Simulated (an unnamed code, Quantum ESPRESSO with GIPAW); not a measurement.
# 19F and 39K NMR of K2SbF5, calculated

Wanted: NMR shieldings and quadrupolar couplings for each site of K2SbF5.

Program: Quantum ESPRESSO with GIPAW 8.0dev (patched build). Level of theory: DFT, PBEsol, plane-wave PAW (pslibrary 1.0.0 recipes), scalar-relativistic, GIPAW; a patched development version of the program. Results are calculated unless marked as measured.

## Step 1: The structure

It takes space group Cmcm (No. 63, orthorhombic). The conventional cell has a = 6.264 Å, b = 13.697 Å, c = 6.510 Å, α = 90.00°, β = 90.00°, γ = 90.00°. Nearest to Sb lie 5 F at 1.98 to 2.10 Å. Nearest to K lie 5 F at 2.55 to 2.68 Å. Nearest to K lie 12 F at 2.85 to 3.26 Å. Nearest to F lie 1 Sb at 1.98 Å and 5 K at 2.68 to 3.26 Å. Nearest to F lie 1 Sb at 2.10 Å and 3 K at 2.55 to 2.93 Å. Farther neighbours and most contacts between anions are not listed.

The cell is an entry of the Crystallography Open Database; it need not be the form that is stable at ambient conditions.

This structure had its atoms relaxed beforehand (DFT, PBEsol, plane-wave PAW (pslibrary 1.0.0 recipes), Quantum ESPRESSO with GIPAW), starting from the database entry, since shieldings follow bond lengths closely.

## Step 2: Ground state

First the ground state. The response equations take the occupied wavefunctions as exact, so conv_thr is set much tighter than for an energy. No empty states are asked for: the response is solved without them. The mesh has a spacing of 0.37 Å⁻¹ at most. The PAW files were made with ld1.x from the pslibrary 1.0.0 recipes, with GIPAW reconstruction switched on (the recipe of F slightly mended, as the packaged one fails to give a sound file).

The input, scf.in:

```
&control
  calculation = 'scf'
  prefix = 'x'
  outdir = './tmp/'
  pseudo_dir = './'
/
&system
  ibrav = 0
  nat = 16
  ntyp = 3
  ecutwfc = 55
  ecutrho = 330
  nbnd = 58
/
&electrons
  conv_thr = 1.0d-10
  mixing_beta = 0.7
  electron_maxstep = 100
/
ATOMIC_SPECIES
  Sb 121.760 Sb.pbesol-n-kjpaw_psl.1.0.0-gipaw.UPF
  K 39.098 K.pbesol-spn-kjpaw_psl.1.0.0-gipaw.UPF
  F 18.998 F.pbesol-n-kjpaw_psl.1.0.0-gipaw.UPF
CELL_PARAMETERS angstrom
  3.13200000 -6.84850000 0.00000000
  3.13200000 6.84850000 0.00000000
  0.00000000 0.00000000 6.51000000
ATOMIC_POSITIONS crystal
  Sb 0.09087769 0.90912231 0.75000000
  Sb 0.90912231 0.09087769 0.25000000
  K 0.56869947 0.43130053 0.25000000
  K 0.43130053 0.56869947 0.75000000
  K 0.75242393 0.24757607 0.75000000
  K 0.24757607 0.75242393 0.25000000
  F 0.23552824 0.76447176 0.75000000
  F 0.76447176 0.23552824 0.25000000
  F 0.35554044 0.11693567 0.52973205
  F 0.64445956 0.88306433 0.02973205
  F 0.11693567 0.35554044 0.47026795
  F 0.88306433 0.64445956 0.97026795
  F 0.64445956 0.88306433 0.47026795
  F 0.35554044 0.11693567 0.97026795
  F 0.88306433 0.64445956 0.52973205
  F 0.11693567 0.35554044 0.02973205
K_POINTS automatic
  3 3 3 0 0 0
```

Run with:

```sh
mpirun -np 8 pw.x -nk 8 -in scf.in > scf.out
```

The log of the run:

```text
[...]
as large as its charge; the limit is 4.5
     Functions over the limit replaced by smooth ones with the moment of the charge, as mend_augmentation asks: 1
     This moves results (see INPUT_PW). Waves and levels in the save fit builds from 8.0dev_s219 on
     using ibrav=0 with symmetry is DISCOURAGED, use correct ibrav instead

     bravais-lattice index     =            0
     lattice parameter (alat)  =      14.2310  a.u.
     unit-cell volume          =    1884.6244 (a.u.)^3
     number of atoms/cell      =           16
     number of atomic types    =            3
     number of electrons       =       116.00
     number of Kohn-Sham states=           58
     kinetic-energy cutoff     =      55.0000  Ry
     charge density cutoff     =     330.0000  Ry
     scf convergence threshold =      1.0E-10
     mixing beta               =       0.7000
     number of iterations used =            8  plain     mixing
     Exchange-correlation= SLA-PW-PSX-PSC
                           (   1   4  10   8   0   0   0)
[...]
Sb                5.00   121.76000     Sb( 1.00)
     K                 9.00    39.09800     K ( 1.00)
     F                 7.00    18.99800     F ( 1.00)

      8 Sym. Ops., with inversion, found ( 4 have fractional translation)
[...]
number of k points=     8
[...]
Dense  grid:   190803 G-vectors     FFT dimensions: (  90,  90,  72)

     Smooth grid:   103877 G-vectors     FFT dimensions: (  72,  72,  60)

     Check: negative core charge=   -0.000002

     Initial potential from superposition of free atoms

     starting charge     115.9246, renormalised to     116.0000
     Starting wfcs are   80 randomized atomic wfcs

     Self-consistent Calculation

     iteration #  1     ecut=    55.00 Ry     beta= 0.70
     Davidson diagonalization with overlap
     ethr =  1.00E-02,  avg # of iterations =  2.0

     total energy              =   -1717.49583256 Ry
     estimated scf accuracy    <       2.22006453 Ry

     iteration #  2     ecut=    55.00 Ry     beta= 0.70
     Davidson diagonalization with overlap
     ethr =  1.91E-03,  avg # of iterations =  4.2

     total energy              =   -1718.00082637 Ry
     estimated scf accuracy    <       3.31457708 Ry

     iteration #  3     ecut=    55.00 Ry     beta= 0.70
     Davidson diagonalization with overlap
     ethr =  1.91E-03,  avg # of iterations =  3.0

     total energy              =   -1718.62384928 Ry
     estimated scf accuracy    <       0.01348097 Ry

[...]
total energy              =   -1718.64043508 Ry
[...]
iteration # 11     ecut=    55.00 Ry     beta= 0.70
     Davidson diagonalization with overlap
     ethr =  1.93E-12,  avg # of iterations =  5.0

     total energy              =   -1718.64043508 Ry
     estimated scf accuracy    <          2.8E-09 Ry

     iteration # 12     ecut=    55.00 Ry     beta= 0.70
     Davidson diagonalization with overlap
     ethr =  1.93E-12,  avg # of iterations =  3.0

     End of self-consistent calculation
     [one-electron energies left out]

!    total energy              =   -1718.64043508 Ry
     total all-electron energy =    -32719.244767 Ry
     estimated scf accuracy    <          2.5E-11 Ry

     The total energy is the sum of the following terms:
     one-electron contribution =    -345.85878178 Ry
     hartree contribution      =     237.35807636 Ry
     xc contribution           =    -163.73806965 Ry
     ewald contribution        =    -478.21703386 Ry
     one-center paw contrib.   =    -968.18462615 Ry

     convergence has been achieved in  12 iterations
[...]
JOB DONE.
```

Elapsed: 36 s, on 8 MPI ranks of Arm Neoverse V2, shared host; peak memory 2.3 GiB.

It converged in 12 cycles to an estimated accuracy of 3e-11 Ry, on 8 irreducible k-points.

## Step 3: Magnetic response

The job finds the current that a weak uniform field induces (applied as a long wave, q_gipaw) and the field that this current makes at each nucleus. On atoms with p or d valence electrons much of the paramagnetic part arises close to the nucleus, where the PAW partial waves rebuild the true states. pawproj makes the reconstruction use the PAW data sets' own projectors.

The input, nmr.in:

```
&inputgipaw
  job = 'nmr'
  prefix = 'x'
  tmp_dir = './tmp/'
  restart_mode = 'from_scratch'
  verbosity = 'low'
  q_gipaw = 0.01
  spline_ps = .true.
  conv_threshold = 1.0d-11
  use_nmr_macroscopic_shape = .false.
  pawproj(1) = .true.
  pawproj(2) = .true.
  pawproj(3) = .true.
/
```

Run with:

```sh
mpirun -np 8 gipaw.x -in nmr.in > nmr.out
```

The log of the run:

```text
[banner, memory and clock lines left out]
[a note of our patched build left out]

     Parallelizing q-star over 1 images

     IMPORTANT: XC functional enforced from input :
     Exchange-correlation= PBESOL
                           (   1   4  10   8   0   0   0)
     Any further DFT definition will be discarded
     Please, verify this is what you really want

     In Sb.pbesol-n-kjpaw_psl.1.0.0-gipaw.UPF the largest augmentation function (projectors 2 and 5, L = 2) is 10.5 times
     as large as its charge; the limit is 4.5
     Functions over the limit replaced by smooth ones with the moment of the charge, as in the saved run: 1

     Check: negative core charge=   -0.000002
[...]
projs nearly linearly dependent: l=0  n1,n2= 1, 2  s=  0.99583929
[...]
alpha_pv=     54.7288 eV

     spline_ps is .false., expect some extrapolation errors

     q-space interpolation up to    66.00 Rydberg

     GIPAW job: nmr
     NMR macroscopic correction: no
[...]
Computing the magnetic susceptibility     isolve=0    ethr=  0.1000E-10
     Starting from scratch
     k-point #    1 of     8      pool #  1    cpu time:       1.1
[...]
End of magnetic susceptibility calculation

     f-sum rule (1st term):
          -106.3713          0.0000          0.0000
             0.0000       -106.3752          0.0000
             0.0000          0.0000       -106.3640

     f-sum rule (2nd term):
            -4.1264         -0.0000          0.0000
             0.0000         -4.1228          0.0000
             0.0000          0.0000         -4.1340

     f-sum rule (should be  -110.4690):
          -110.4976          0.0000          0.0000
             0.0000       -110.4980          0.0000
             0.0000          0.0000       -110.4980

[... susceptibilities left out ...]
     Contributions to the NMR chemical shifts: -------------------------------

     Macroscopic shape contribution in ppm:                    0.00
             0.0000          0.0000          0.0000
             0.0000          0.0000          0.0000
             0.0000          0.0000          0.0000

     Core contribution in ppm:

     Atom  1  Sb  pos: (  0.415898  0.744121  0.648346)  core sigma:        5410.39
     Atom  2  Sb  pos: (  0.415898 -0.744121  0.216115)  core sigma:        5410.39
     Atom  3  K   pos: (  0.415898 -0.124952  0.216115)  core sigma:        1192.38
     Atom  4  K   pos: (  0.415898  0.124952  0.648346)  core sigma:        1192.38
     Atom  5  K   pos: (  0.415898 -0.459114  0.648346)  core sigma:        1192.38
     Atom  6  K   pos: (  0.415898  0.459114  0.216115)  core sigma:        1192.38
     Atom  7  F   pos: (  0.415898  0.481027  0.648346)  core sigma:         305.83
     Atom  8  F   pos: (  0.415898 -0.481027  0.216115)  core sigma:         305.83
     Atom  9  F   pos: (  0.196502 -0.216990  0.457933)  core sigma:         305.83
     Atom 10  F   pos: (  0.635294  0.216990  0.025702)  core sigma:         305.83
     Atom 11  F   pos: (  0.196502  0.216990  0.406529)  core sigma:         305.83
     Atom 12  F   pos: (  0.635294 -0.216990  0.838760)  core sigma:         305.83
     Atom 13  F   pos: (  0.635294  0.216990  0.406529)  core sigma:         305.83
     Atom 14  F   pos: (  0.196502 -0.216990  0.838760)  core sigma:         305.83
     Atom 15  F   pos: (  0.635294 -0.216990  0.457933)  core sigma:         305.83
     Atom 16  F   pos: (  0.196502  0.216990  0.025702)  core sigma:         305.83

     Bare contribution in ppm:

     Atom  1  Sb  pos: (  0.415898  0.744121  0.648346)  bare sigma:          -8.63
[...]
Atom  2  Sb  pos: (  0.415898 -0.744121  0.216115)  bare sigma:          -8.63
[...]
Atom  3  K   pos: (  0.415898 -0.124952  0.216115)  bare sigma:         121.49
[...]
Atom  4  K   pos: (  0.415898  0.124952  0.648346)  bare sigma:         121.49
[...]
Atom  5  K   pos: (  0.415898 -0.459114  0.648346)  bare sigma:         124.11
[...]
Atom  6  K   pos: (  0.415898  0.459114  0.216115)  bare sigma:         124.11
[...]
Atom  7  F   pos: (  0.415898  0.481027  0.648346)  bare sigma:          70.86
[...]
Atom  8  F   pos: (  0.415898 -0.481027  0.216115)  bare sigma:          70.86
[...]
Atom  9  F   pos: (  0.196502 -0.216990  0.457933)  bare sigma:          70.69
[...]
Atom 10  F   pos: (  0.635294  0.216990  0.025702)  bare sigma:          70.69
[...]
Atom 11  F   pos: (  0.196502  0.216990  0.406529)  bare sigma:          70.69
[...]
Atom 12  F   pos: (  0.635294 -0.216990  0.838760)  bare sigma:          70.69
[...]
Atom 13  F   pos: (  0.635294  0.216990  0.406529)  bare sigma:          70.69
[...]
Atom 14  F   pos: (  0.196502 -0.216990  0.838760)  bare sigma:          70.69
[...]
Atom 15  F   pos: (  0.635294 -0.216990  0.457933)  bare sigma:          70.69
[...]
Atom 16  F   pos: (  0.196502  0.216990  0.025702)  bare sigma:          70.69
[...]
Atom  3  K   pos: (  0.415898 -0.124952  0.216115)  para_oo sigma:          -1.41
[...]
Atom  4  K   pos: (  0.415898  0.124952  0.648346)  para_oo sigma:          -1.41
[...]
Atom  5  K   pos: (  0.415898 -0.459114  0.648346)  para_oo sigma:          -0.46
[...]
Atom  6  K   pos: (  0.415898  0.459114  0.216115)  para_oo sigma:          -0.46
[...]
Atom  7  F   pos: (  0.415898  0.481027  0.648346)  para_oo sigma:          -2.73
[...]
Atom  8  F   pos: (  0.415898 -0.481027  0.216115)  para_oo sigma:          -2.73
[...]
Atom  9  F   pos: (  0.196502 -0.216990  0.457933)  para_oo sigma:          -0.81
[...]
Atom 10  F   pos: (  0.635294  0.216990  0.025702)  para_oo sigma:          -0.81
[...]
Atom 11  F   pos: (  0.196502  0.216990  0.406529)  para_oo sigma:          -0.81
[...]
Atom 12  F   pos: (  0.635294 -0.216990  0.838760)  para_oo sigma:          -0.81
[...]
Atom 13  F   pos: (  0.635294  0.216990  0.406529)  para_oo sigma:          -0.81
[...]
Atom 14  F   pos: (  0.196502 -0.216990  0.838760)  para_oo sigma:          -0.81
[...]
Atom 15  F   pos: (  0.635294 -0.216990  0.457933)  para_oo sigma:          -0.81
[...]
Atom 16  F   pos: (  0.196502  0.216990  0.025702)  para_oo sigma:          -0.81
[...]
Paramagnetic US L_R Q_R contribution in ppm:

     Atom  1  Sb  pos: (  0.415898  0.744121  0.648346)  para_lq sigma:         438.74
[...]
Atom  2  Sb  pos: (  0.415898 -0.744121  0.216115)  para_lq sigma:         438.74
[...]
Atom  3  K   pos: (  0.415898 -0.124952  0.216115)  para_lq sigma:         103.13
[...]
Atom  4  K   pos: (  0.415898  0.124952  0.648346)  para_lq sigma:         103.13
[...]
Atom  5  K   pos: (  0.415898 -0.459114  0.648346)  para_lq sigma:         104.10
[...]
Atom  6  K   pos: (  0.415898  0.459114  0.216115)  para_lq sigma:         104.10
[...]
Atom  7  F   pos: (  0.415898  0.481027  0.648346)  para_lq sigma:        -322.58
[...]
Atom  8  F   pos: (  0.415898 -0.481027  0.216115)  para_lq sigma:        -322.58
[...]
Atom  9  F   pos: (  0.196502 -0.216990  0.457933)  para_lq sigma:        -321.03
[...]
Atom 10  F   pos: (  0.635294  0.216990  0.025702)  para_lq sigma:        -321.03
[...]
Atom 11  F   pos: (  0.196502  0.216990  0.406529)  para_lq sigma:        -321.03
[...]
Atom 12  F   pos: (  0.635294 -0.216990  0.838760)  para_lq sigma:        -321.03
[...]
Atom 13  F   pos: (  0.635294  0.216990  0.406529)  para_lq sigma:        -321.03
[...]
Atom 14  F   pos: (  0.196502 -0.216990  0.838760)  para_lq sigma:        -321.03
[...]
Atom 15  F   pos: (  0.635294 -0.216990  0.457933)  para_lq sigma:        -321.03
[...]
Atom 16  F   pos: (  0.196502  0.216990  0.025702)  para_lq sigma:        -321.03
[...]
Total NMR chemical shifts in ppm: ---------------------------------------
     (adopting the Simpson convention for anisotropy and asymmetry)-----------

     Atom  1  Sb  pos: (  0.415898  0.744121  0.648346)  Total sigma:        2559.90
          2438.1597         -0.0000          0.0000
             0.0000       2810.2750         -0.0000
             0.0000         -0.0000       2431.2516

     Sb      1    anisotropy:    375.57    eta:    0.0276
[...]
Atom  2  Sb  pos: (  0.415898 -0.744121  0.216115)  Total sigma:        2559.90
[... its tensor is left out ...]
     Atom  3  K   pos: (  0.415898 -0.124952  0.216115)  Total sigma:        1198.01
          1203.6123          0.0000          0.0000
            -0.0000       1181.7054          0.0000
             0.0000          0.0000       1208.7001

     K       3    anisotropy:    -24.45    eta:    0.3121
[...]
Atom  4  K   pos: (  0.415898  0.124952  0.648346)  Total sigma:        1198.01
[... its tensor is left out ...]
     Atom  5  K   pos: (  0.415898 -0.459114  0.648346)  Total sigma:        1211.16
          1213.0014          0.0000         -0.0000
            -0.0000       1208.6231         -0.0000
            -0.0000         -0.0000       1211.8507

     K       5    anisotropy:     -3.80    eta:    0.4539
[...]
Atom  6  K   pos: (  0.415898  0.459114  0.216115)  Total sigma:        1211.16
[... its tensor is left out ...]
     Atom  7  F   pos: (  0.415898  0.481027  0.648346)  Total sigma:         184.09
           114.8770          0.0000          0.0000
             0.0000        327.3652          0.0000
             0.0000         -0.0000        110.0136

     F       7    anisotropy:    214.92    eta:    0.0339
[...]
Atom  8  F   pos: (  0.415898 -0.481027  0.216115)  Total sigma:         184.09
[... its tensor is left out ...]
     Atom  9  F   pos: (  0.196502 -0.216990  0.457933)  Total sigma:         184.47
           212.0019        -27.8091        -98.9911
           -23.1157        138.9883         28.3021
           -98.7120         32.6181        202.4222

     F       9    anisotropy:    195.83    eta:    0.1807
[...]
Atom 10  F   pos: (  0.635294  0.216990  0.025702)  Total sigma:         184.47
[... its tensor is left out ...]
     Atom 11  F   pos: (  0.196502  0.216990  0.406529)  Total sigma:         184.47
[... its tensor is left out ...]
     Atom 12  F   pos: (  0.635294 -0.216990  0.838760)  Total sigma:         184.47
[... its tensor is left out ...]
     Atom 13  F   pos: (  0.635294  0.216990  0.406529)  Total sigma:         184.47
[... its tensor is left out ...]
     Atom 14  F   pos: (  0.196502 -0.216990  0.838760)  Total sigma:         184.47
[... its tensor is left out ...]
     Atom 15  F   pos: (  0.635294 -0.216990  0.457933)  Total sigma:         184.47
[... its tensor is left out ...]
     Atom 16  F   pos: (  0.196502  0.216990  0.025702)  Total sigma:         184.47
[... its tensor is left out ...]
```

The job ended after 8.5 min (8 MPI ranks; peak memory 1.6 GiB; 68 min of CPU time).

The f-sum rule is met to 0.029 of 110.5 (0.03 %). Converged shieldings require that this miss be small, but a small miss does not prove them. This build smooths some augmentation functions of the files as it reads them, which, it says, moves results; by how much was not measured here.

From the symmetric part of each tensor, with principal values σ11 ≤ σ22 ≤ σ33: σ_iso is their mean, the span is σ33 − σ11 and the skew 3(σ_iso − σ22)/span. (gipaw.x prints an anisotropy in another convention.)

```csv
site,atom no.,atoms in cell,σ_iso (ppm),span (ppm),skew
Sb,1,2,2560,379,0.96
K(1),3,2,1198.0,27.0,-0.62
K(2),5,2,1211.2,4.4,-0.47
F(1),7,2,184.1,217.4,0.96
F(2),9,8,184.5,207.6,0.77
```

The macroscopic shape term is switched off. For a spherical sample the valence susceptibility of this run would add about 7 ppm to every site, a rough estimate, since the susceptibility converges slowly and lacks part of the PAW terms. Differences within the crystal don't depend on it, but shieldings of different compounds can't be compared to better than a few ppm without it.

In this run the largest span among the lighter atoms is that of F(1) (site symmetry m2m), with principal values 110.0, 114.9 and 327.4 ppm. On F(1) the most shielded direction lies along its short bond to Sb: a field along the bond can't mix the bonding orbital with those across it, so the paramagnetic term is smallest there.

How the isotropic values are made up (ppm). The core part is that of the free atom's core; bare is the current of the smooth valence states; the last two are what the PAW spheres add to the diamagnetic and the paramagnetic current:

```csv
site,core,bare,"reconstruction, dia","reconstruction, para"
Sb,5410.4,-8.6,-5.4,-2836.4
K(1),1192.4,121.5,-3.5,-112.4
K(2),1192.4,124.1,-3.5,-101.8
F(1),305.8,70.9,42.9,-235.5
F(2),305.8,70.7,42.8,-234.9
```

(Part 1 of 2 ends here.)

[Banner, clock, file and message-heading lines were taken out of the pw.x and gipaw.x logs.]

[Logs are printed without paths, hosts, clocks, repeated set-up lines and the standing remarks that a program may print on its own settings, such as how far it seeks lower states.]

[Hosts, paths, dates, database ids (printed as entryN), source tags and the programs' standing remarks are cut or masked in the printed files.]

[Where no reference line passes its bar on scatter, no shift is given, so a measured shift of this compound may stand uncompared.]
